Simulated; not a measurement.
# AlAs monolayer under biaxial strain in the plane of the sheet

Wanted: the shifts of the zone-centre modes of AlAs monolayer with strain.

Calculated with an electronic-structure code; DFT PBEsol, scalar-relativistic, plane waves, PAW; PAW set soft_1.

Report form: the programs' logs are mostly left out.

## Step 1: Set-up

The cell holds 2 atoms: 1 Al and 1 As. Its edges and angles: a = 4.070 Å, b = 4.070 Å, c = 24.700 Å, α = 90.0°, β = 90.0°, γ = 120.0°. Vacuum lies along c. The height across the vacuum is the one that the program set for its solve, not the one typed.

## Step 2: Relaxation

Harmonic phonons are second derivatives at a point where the forces vanish, and they are wanted at zero stress, so atoms and cell are relaxed first. The program lengthens the typed cell of 20.0 Å along the normal to 24.7 Å, as its cut-off of the electrostatics needs, and moves no atom.

input.yaml

```yaml
crystal:
  lattice:
    - [4.07, 0.0, 0.0]
    - [-2.035, 3.52472, 0.0]
    - [0.0, 0.0, 20.0]
  atoms:
    - { symbol: Al, position: [0.333333, 0.666667, 0.51125] }
    - { symbol: As, position: [0.666667, 0.333333, 0.48875] }
  periodic: [true, true, false]
kpoints:
  mp_grid: { grid: [9, 9, 1] }
hamiltonian:
  xc: pbesol
  pseudopotentials: { kind: paw, paw: { folder: soft_1 }, xc_functional: pbe }
scf:
  occupations: { method: gaussian, width: 0.02 }
output:
  forces: true
  stress: true
  eigenvalues: true
  write_density: true
  write_potential: true
  elf: true
  volumetric_format: npy
relax:
  adjacent_minimum: "off"
  f_tol: 0.005
  max_steps: 80
  cell: { stress_2d_tol: 0.02 }
```

Started as:

```console
$ dft run input.yaml --threads 4 --pin off --max-ram 16384MiB --backend cpu --events-out ev --progress --plain --runs-dir out
```

Run time: 13 s. Hardware: 4 threads of Arm Neoverse V1, shared host; peak memory 0.59 GiB; 48 s of CPU time.

The steps of the relaxation:

```tsv
step	energy less that of the first step (eV)	largest force component (eV/Å)	volume (Å³)
1	0.0000	0.0888	354.34
2	-0.0086	0.0460	349.60
3	-0.0104	0.0071	346.34
4	-0.0104	0.0060	346.60
5	-0.0105	0.0003	346.79
6*	-0.0104	0.0003	346.79
```

Relaxation steps marked * repeat the geometry before them on a plane-wave basis chosen anew for their cell, so energy and pressure can jump there.

The run keeps the 6 symmetry operations that it works with, so distortions that break them were not tested.

```tsv
cell as run	before	after	change
a (Å)	4.070	4.026	-1.1 %
b (Å)	4.070	4.026	-1.1 %
```

The atoms that moved most (Å, along periodic axes as changes of fractional coordinates times the final cell, across vacuum about the mean position):

```tsv
atom	dx	dy	dz	length
Al1	0.000	0.000	-0.010	0.010
As2	0.000	0.000	0.010	0.010
```

The relaxed structure:

```xyz
2
Lattice="4.0264 0.0000 0.0000 -2.0132 3.4870 0.0000 0.0000 0.0000 24.7000" Properties=species:S:1:pos:R:3
Al    0.0000    2.3247   10.2147
As    2.0132    1.1623    9.7853
```

Numbers from this step:

- gap on the k-mesh: 1.803 eV
- area per atom: 7.02 Å²

Electrostatic potential energy in the ac plane at fractional y = 0.333, with atoms of As within 0.2 Å of it. With pseudopotentials it is smooth inside the atoms' cores, unlike the true potential.

Ten even steps from '0' (-8.7 eV) to '9' (0.4 eV), each cell a mean:
```
99999999999999
99999999999999
99999999999999
99999999999999
99999999999999
99999999999999
99999999999999
99999999999999
99999999999999
99999999999999
99999999999999
98889999999999
88778899999998
54334532222235
44334200687101
88888865333467
99999999999999
99999999999999
99999999999999
99999999999999
99999999999999
99999999999999
99999999999999
99999999999999
```
Columns run along a (4.0 Å; values clipped at the 3rd and 97th percentile), rows up along c (24.7 Å). Atoms in or near the plane, at fractional coordinates: As at (0.67, 0.40).

Valence density in the ac plane at fractional y = 0.333, with atoms of As within 0.2 Å of it. It is the smooth field of the valence electrons, not physical close to the nuclei.

Ten steps, logarithmic in the rise over the least value, from '_' (0 e/Å³) to '@' (23 e/Å³), each cell a mean:
```
____________________________
____________________________
____________________________
____________________________
____________________________
____________________________
____________________________
____________________________
____________________________
____________________________
____________________________
____________________________
____________________________
..______......::--==--::....
....____....::==%%@@@@**::::
____________....::::::....__
____________________________
____________________________
____________________________
____________________________
____________________________
____________________________
____________________________
____________________________
```
Columns run along a (4.0 Å), rows up along c (24.7 Å). Atoms in or near the plane, at fractional coordinates: As at (0.67, 0.40).

ELF in the ac plane at fractional y = 0.333, with atoms of As within 0.2 Å of it. It is the smooth field of the valence electrons, not physical close to the nuclei.

Ten even steps from '0' (0.00) to '9' (0.76), each cell a mean:
```
00000000000000
00000000000000
00000000000000
00000000000000
00000000000000
00000000000000
00000000000000
00000000000000
00000000000000
00000000000000
00000000000000
00000011111110
32223456666654
86458998777899
86348997322589
52114799999998
00000135666542
00000000000000
00000000000000
00000000000000
00000000000000
00000000000000
00000000000000
00000000000000
```
Columns run along a (4.0 Å), rows up along c (24.7 Å). Atoms in or near the plane, at fractional coordinates: As at (0.67, 0.40).

## Step 3: Tight relaxation

Phonons need small forces and stress, so the relaxation is finished with tight tolerances on 9×9×1 k points.

input.yaml, the sections that differ from step 2:

```yaml
crystal:
  lattice:
    - [4.0264185226, 0.0, 0.0]
    - [-2.0132092613, 3.4869807268, 0.0]
    - [0.0, 0.0, 24.7]
  atoms:
    - { symbol: Al, position: [0.3333333333, 0.6666666667, 0.4135523878] }
    - { symbol: As, position: [0.6666666667, 0.3333333333, 0.3961642114] }
  periodic: [true, true, false]
scf:
  occupations: { method: fixed }
relax:
  adjacent_minimum: "off"
  f_tol: 0.001
  max_steps: 60
  cell: { stress_2d_tol: 0.002 }
# kpoints, hamiltonian, output: as in step 2
```

The job ended after 5.5 s (4 threads; peak memory 0.55 GiB; 20 s of CPU time).

Little changed from the start: no atom moved by 0.005 Å and no cell edge by 0.1 %.

Electrostatic potential energy in the ac plane at fractional y = 0.333, with atoms of As within 0.2 Å of it. With pseudopotentials it is smooth inside the atoms' cores, unlike the true potential.

Ten even steps from '0' (-8.7 eV) to '9' (0.4 eV), each cell a mean:
```
99999999999999
99999999999999
99999999999999
99999999999999
99999999999999
99999999999999
99999999999999
99999999999999
99999999999999
99999999999999
99999999999999
98889999999999
88778899999998
54334532222235
44334200687101
88888865333467
99999999999999
99999999999999
99999999999999
99999999999999
99999999999999
99999999999999
99999999999999
99999999999999
```
Columns run along a (4.0 Å; values clipped at the 3rd and 97th percentile), rows up along c (24.7 Å). Atoms in or near the plane, at fractional coordinates: As at (0.67, 0.40).

ELF in the ac plane at fractional y = 0.333, with atoms of As within 0.2 Å of it. It is the smooth field of the valence electrons, not physical close to the nuclei.

Ten even steps from '_' (0.00) to '@' (0.76), each cell a mean:
```
____________________________
____________________________
____________________________
____________________________
____________________________
____________________________
____________________________
____________________________
____________________________
____________________________
____________________________
____________..............__
--::::::--==++**********++==
%%**==++%%@@@@%%######%%@@@@
%%**--==%%@@@@##--::::++%%@@
++::....==##@@@@@@@@@@@@@@%%
__________..--++******++==::
____________________________
____________________________
____________________________
____________________________
____________________________
____________________________
____________________________
```
Columns run along a (4.0 Å), rows up along c (24.7 Å). Atoms in or near the plane, at fractional coordinates: As at (0.67, 0.40).

Valence density in the ac plane at fractional y = 0.333, with atoms of As within 0.2 Å of it. It is the smooth field of the valence electrons, not physical close to the nuclei.

Ten steps, logarithmic in the rise over the least value, from '_' (0 e/Å³) to '@' (23 e/Å³), each cell a mean:
```
____________________________
____________________________
____________________________
____________________________
____________________________
____________________________
____________________________
____________________________
____________________________
____________________________
____________________________
____________________________
____________________________
..______......::--==--::....
....____....::==%%@@@@**::::
____________....::::::....__
____________________________
____________________________
____________________________
____________________________
____________________________
____________________________
____________________________
____________________________
```
Columns run along a (4.0 Å), rows up along c (24.7 Å). Atoms in or near the plane, at fractional coordinates: As at (0.67, 0.40).

The largest force component left is 0.31 meV/Å, within the tolerances set.

## Step 4: Zone-centre response at rest

The force constants come from the linear response of the density to a displacement.

The modes at rest are the reference of the series.

input.yaml, the sections that differ from step 3:

```yaml
output:
  eigenvalues: true
phonons:
  method: dfpt
# crystal, kpoints, hamiltonian, scf: as in step 3
# relax: removed
```

The job ended after 16 s (4 threads; peak memory 0.9 GiB).

Numbers from this step:

| Property | Result |
| --- | --- |
| sum-rule residual before enforcement | 1.09e-4 eV/Å² |
| point group | 3m |
| highest optical mode at the zone centre (no LO-TO term) | 412.3 cm⁻¹ |
| lowest optical zone-centre mode | 129.9 cm⁻¹ |

Without the LO-TO term. Patterns of degenerate modes are one choice out of their space. The modes at Γ (shares of kinetic energy by element, %):

```tsv
mode	frequency (cm⁻¹)	symmetry	Al %	As %
1	0.0	acoustic	26	74
2	0.0	acoustic	26	74
3	0.0	acoustic	26	74
4	129.9	A1	74	26
5	412.3	E	74	26
6	412.3	E	74	26
```

Displacements in mode 4 (129.9 cm⁻¹), the largest set to 1:
```
Al1  0.00  0.00  1.00
As2  0.00  0.00 -0.36
```

Displacements in mode 6 (412.3 cm⁻¹), the largest set to 1:
```
Al1  0.00  1.00  0.00
As2  0.00 -0.36  0.00
```

Before it was imposed, the acoustic sum rule was missed by 1.1e-4 eV/Å². Small misses are needed for a sound result but don't prove that mesh and cutoff are converged. The lowest optical mode is real, 130 cm⁻¹.

## Step 5: A member of the series: biaxial strain of +5 % in the plane of the sheet

The cell takes a biaxial strain of +5 % in the plane of the sheet. The cell is held, and the atoms relax in it.

input.yaml, the sections that differ from step 4:

```yaml
crystal:
  lattice:
    - [4.2277394487, 0.0, 0.0]
    - [-2.1138697243, 3.6613297632, 0.0]
    - [0.0, 0.0, 24.7]
  atoms:
    - { symbol: Al, position: [0.3333333333, 0.6666666667, 0.4099098338] }
    - { symbol: As, position: [0.6666666667, 0.3333333333, 0.3998067654] }
  periodic: [true, true, false]
output:
  forces: true
  stress: true
  eigenvalues: true
relax:
  adjacent_minimum: "off"
  f_tol: 0.001
  max_steps: 60
# kpoints, hamiltonian, scf: as in step 4
# phonons: removed
```

Wall time 9 s (4 threads); peak memory 0.6 GiB.

Relaxation path:

```tsv
step	energy less that of the first step (eV)	largest force component (eV/Å)
1	0.0000	0.0112
2	0.0000	0.0090
3	-0.0001	0.0011
4	-0.0001	0.0001
```

The run keeps the 6 symmetry operations that it works with, so distortions that break them were not tested.

The atoms that moved most (Å):

```tsv
atom	dx	dy	dz	length
Al1	0.000	0.000	-0.014	0.014
As2	0.000	0.000	0.014	0.014
```

The relaxed structure:

```xyz
2
Lattice="4.2277 0.0000 0.0000 -2.1139 3.6613 0.0000 0.0000 0.0000 24.7000" Properties=species:S:1:pos:R:3
Al    0.0000    2.4409   10.1109
As    2.1139    1.2204    9.8891
```

This step gave:

- gap on the k-mesh: 0.6123 eV
- area per atom: 7.74 Å²

The largest force component left is 0.13 meV/Å.

## Step 6: Modes of this member: biaxial strain of +5 % in the plane of the sheet

The zone-centre modes follow for biaxial strain of +5 % in the plane of the sheet.

input.yaml, the sections that differ from step 5:

```yaml
crystal:
  lattice:
    - [4.2277394487, 0.0, 0.0]
    - [-2.1138697243, 3.6613297632, 0.0]
    - [0.0, 0.0, 24.7]
  atoms:
    - { symbol: Al, position: [0.3333333333, 0.6666666667, 0.4093488361] }
    - { symbol: As, position: [0.6666666667, 0.3333333333, 0.4003677631] }
  periodic: [true, true, false]
output:
  eigenvalues: true
phonons:
  method: dfpt
# kpoints, hamiltonian, scf: as in step 5
# relax: removed
```

It took 20 s on 4 threads; peak memory 0.99 GiB.

This step gave:

| Item | Value |
| --- | --- |
| sum-rule residual before enforcement | 5.70e-5 eV/Å² |
| highest optical mode at the zone centre (no LO-TO term) | 353.3 cm⁻¹ |
| lowest optical zone-centre mode | 67.99 cm⁻¹ |

Without the LO-TO term. Patterns of degenerate modes are one choice out of their space. The modes at Γ (shares of kinetic energy by element, %):

```tsv
mode	frequency (cm⁻¹)	symmetry	Al %	As %
1	0.0	acoustic	26	74
2	0.0	acoustic	26	74
3	0.0	acoustic	26	74
4	68.0	A1	74	26
5	353.3	E	74	26
6	353.3	E	74	26
```

Displacements in mode 4 (68.0 cm⁻¹), the largest set to 1:
```
Al1  0.00  0.00  1.00
As2  0.00  0.00 -0.36
```

Displacements in mode 5 (353.3 cm⁻¹), the largest set to 1:
```
Al1  0.00  1.00  0.00
As2  0.00 -0.36  0.00
```

The lowest optical mode is real, 68.0 cm⁻¹, and the highest lies at 353.3 cm⁻¹.

For the highest optical mode at the zone centre (no LO-TO term), step 4 gave 412 cm⁻¹; this run, with strain 5 %, gives 353 cm⁻¹ (-14 %).

## Step 7: A member of the series: biaxial strain of -3 % in the plane of the sheet

The cell takes a biaxial strain of -3 % in the plane of the sheet. The cell is held, and the atoms relax in it.

input.yaml, the sections that differ from step 6:

```yaml
crystal:
  lattice:
    - [3.9056259669, 0.0, 0.0]
    - [-1.9528129835, 3.3823713051, 0.0]
    - [0.0, 0.0, 24.7]
  atoms:
    - { symbol: Al, position: [0.3333333333, 0.6666666667, 0.4155671856] }
    - { symbol: As, position: [0.6666666667, 0.3333333333, 0.3941494136] }
  periodic: [true, true, false]
output:
  forces: true
  stress: true
  eigenvalues: true
relax:
  adjacent_minimum: "off"
  f_tol: 0.001
  max_steps: 60
# kpoints, hamiltonian, scf: as in step 6
# phonons: removed
```

Run time: 8.7 s. Hardware: 4 threads; peak memory 0.55 GiB; 32 s of CPU time.

Step by step:

```tsv
step	energy less that of the first step (eV)	largest force component (eV/Å)
1	0.0000	0.1025
2	-0.0017	0.0639
3	-0.0026	0.0078
4	-0.0026	0.0002
5	-0.0026	0.0002
```

Forces are held to the 6 operations that the run works with; a distortion that breaks them can't arise in this run.

The atoms that moved most (Å):

```tsv
atom	dx	dy	dz	length
Al1	0.000	0.000	0.024	0.024
As2	0.000	0.000	-0.024	0.024
```

Final coordinates:

```xyz
2
Lattice="3.9056 0.0000 0.0000 -1.9528 3.3824 0.0000 0.0000 0.0000 24.7000" Properties=species:S:1:pos:R:3
Al    0.0000    2.2549   10.2890
As    1.9528    1.1275    9.7110
```

Numbers from this step:

| Property | Result |
| --- | --- |
| gap on the k-mesh | 2.125 eV |
| area per atom | 6.605 Å² |

The largest force component left is 0.16 meV/Å.

## Step 8: Zone-centre modes of the member: biaxial strain of -3 % in the plane of the sheet

The zone-centre modes follow for biaxial strain of -3 % in the plane of the sheet.

input.yaml, the sections that differ from step 7:

```yaml
crystal:
  lattice:
    - [3.9056259669, 0.0, 0.0]
    - [-1.9528129835, 3.382371305, 0.0]
    - [0.0, 0.0, 24.7]
  atoms:
    - { symbol: Al, position: [0.3333333333, 0.6666666667, 0.4165586114] }
    - { symbol: As, position: [0.6666666667, 0.3333333333, 0.3931579878] }
  periodic: [true, true, false]
output:
  eigenvalues: true
phonons:
  method: dfpt
# kpoints, hamiltonian, scf: as in step 7
# relax: removed
```

Wall time 16 s (4 threads); peak memory 0.87 GiB.

This step gave:

```
sum-rule residual before enforcement                    : 2.45e-4 eV/Å²
highest optical mode at the zone centre (no LO-TO term) : 434.4 cm⁻¹
lowest optical zone-centre mode                         : 179.0 cm⁻¹
```

Without the LO-TO term. Patterns of degenerate modes are one choice out of their space. The modes at Γ (shares of kinetic energy by element, %):

```tsv
mode	frequency (cm⁻¹)	symmetry	Al %	As %
1	0.0	acoustic	26	74
2	0.0	acoustic	26	74
3	0.0	acoustic	26	74
4	179.0	A1	74	26
5	434.4	E	74	26
6	434.4	E	74	26
```

Displacements in mode 4 (179.0 cm⁻¹), the largest set to 1:
```
Al1  0.00  0.00  1.00
As2  0.00  0.00 -0.36
```

Displacements in mode 6 (434.4 cm⁻¹), the largest set to 1:
```
Al1  0.00  1.00  0.00
As2  0.00 -0.36  0.00
```

The lowest optical mode is real, 179 cm⁻¹, and the highest lies at 434.4 cm⁻¹.

For the highest optical mode at the zone centre (no LO-TO term), step 4 gave 412 cm⁻¹; this run, with strain -3 %, gives 434 cm⁻¹ (+5 %).

## Step 9: All members side by side

The members are set side by side, also those not shown above.

Energies are extrapolated to zero smearing, and E0 is that at rest; the cell is clamped and the atoms are relaxed. State of the crystal along the series:

```tsv
strain (%)	E - E0 (meV/atom)	gap on mesh (eV)
-3	28.47	2.125
-2	12.64	2.149
-1	3.162	2.021
0	0	1.803
1	3.124	1.565
2	12.45	1.319
3	27.83	1.074
4	49.05	0.8366
5	75.8	0.6123
```

Optical modes are counted from below at rest and tracked from member to member by their patterns, and modes that stay within 0.3 cm⁻¹ of each other stand once; labels, where given, are those at rest; the cell is clamped and the atoms are relaxed. Optical modes along the series:

```tsv
strain (%)	optical mode 1 A1 (cm⁻¹)	optical mode 2 E (cm⁻¹)
-3	179	434.4
-2	162.3	428.2
-1	145.8	420.9
0	129.9	412.3
1	114.3	402.7
2	99.71	391.9
3	86.35	380.1
4	75.48	367.1
5	67.99	353.3
```

Value and slope at zero strain of a cubic (a lower polynomial where under five rows exist) through the rows within 2 % of rest. Slopes at rest:

```tsv
mode	frequency (cm⁻¹)	shift per percent of strain (cm⁻¹)
optical mode 1 A1	129.8	-15.74
optical mode 2 E	412.4	-9.1
```

## Step 10: Summary of results

```json
{
 "members": "9",
 "highest optical mode at the zone centre (no LO-TO term), at rest": "412.3 cm⁻¹",
 "optical mode 1 A1, shift per percent": "-15.74 cm⁻¹",
 "optical mode 2 E, shift per percent": "-9.10 cm⁻¹"
}
```

The fastest shift in the table of slopes is -15.7 cm⁻¹ for each percent (optical mode 1 A1). These are harmonic frequencies at zero temperature: anharmonic shifts, linewidths and thermal expansion are left out. The starting cell was built on a prototype and not taken from a measurement. The PAW files were made for PBE; the program adapts parts of them to the functional of the run, but their partial waves stay those of PBE, an approximation that was not tested in this session. Only the zone centre was solved, so an instability at another wavevector cannot show here. In a sheet the LO-TO splitting vanishes at the zone centre, so no such term is missing here.

[Logs are printed without paths, hosts, clocks, repeated set-up lines and the standing remarks that a program may print on its own settings, such as how far it seeks lower states.]

[Hosts, paths, dates, database ids (printed as entryN), source tags and the programs' standing remarks are cut or masked in the printed files.]
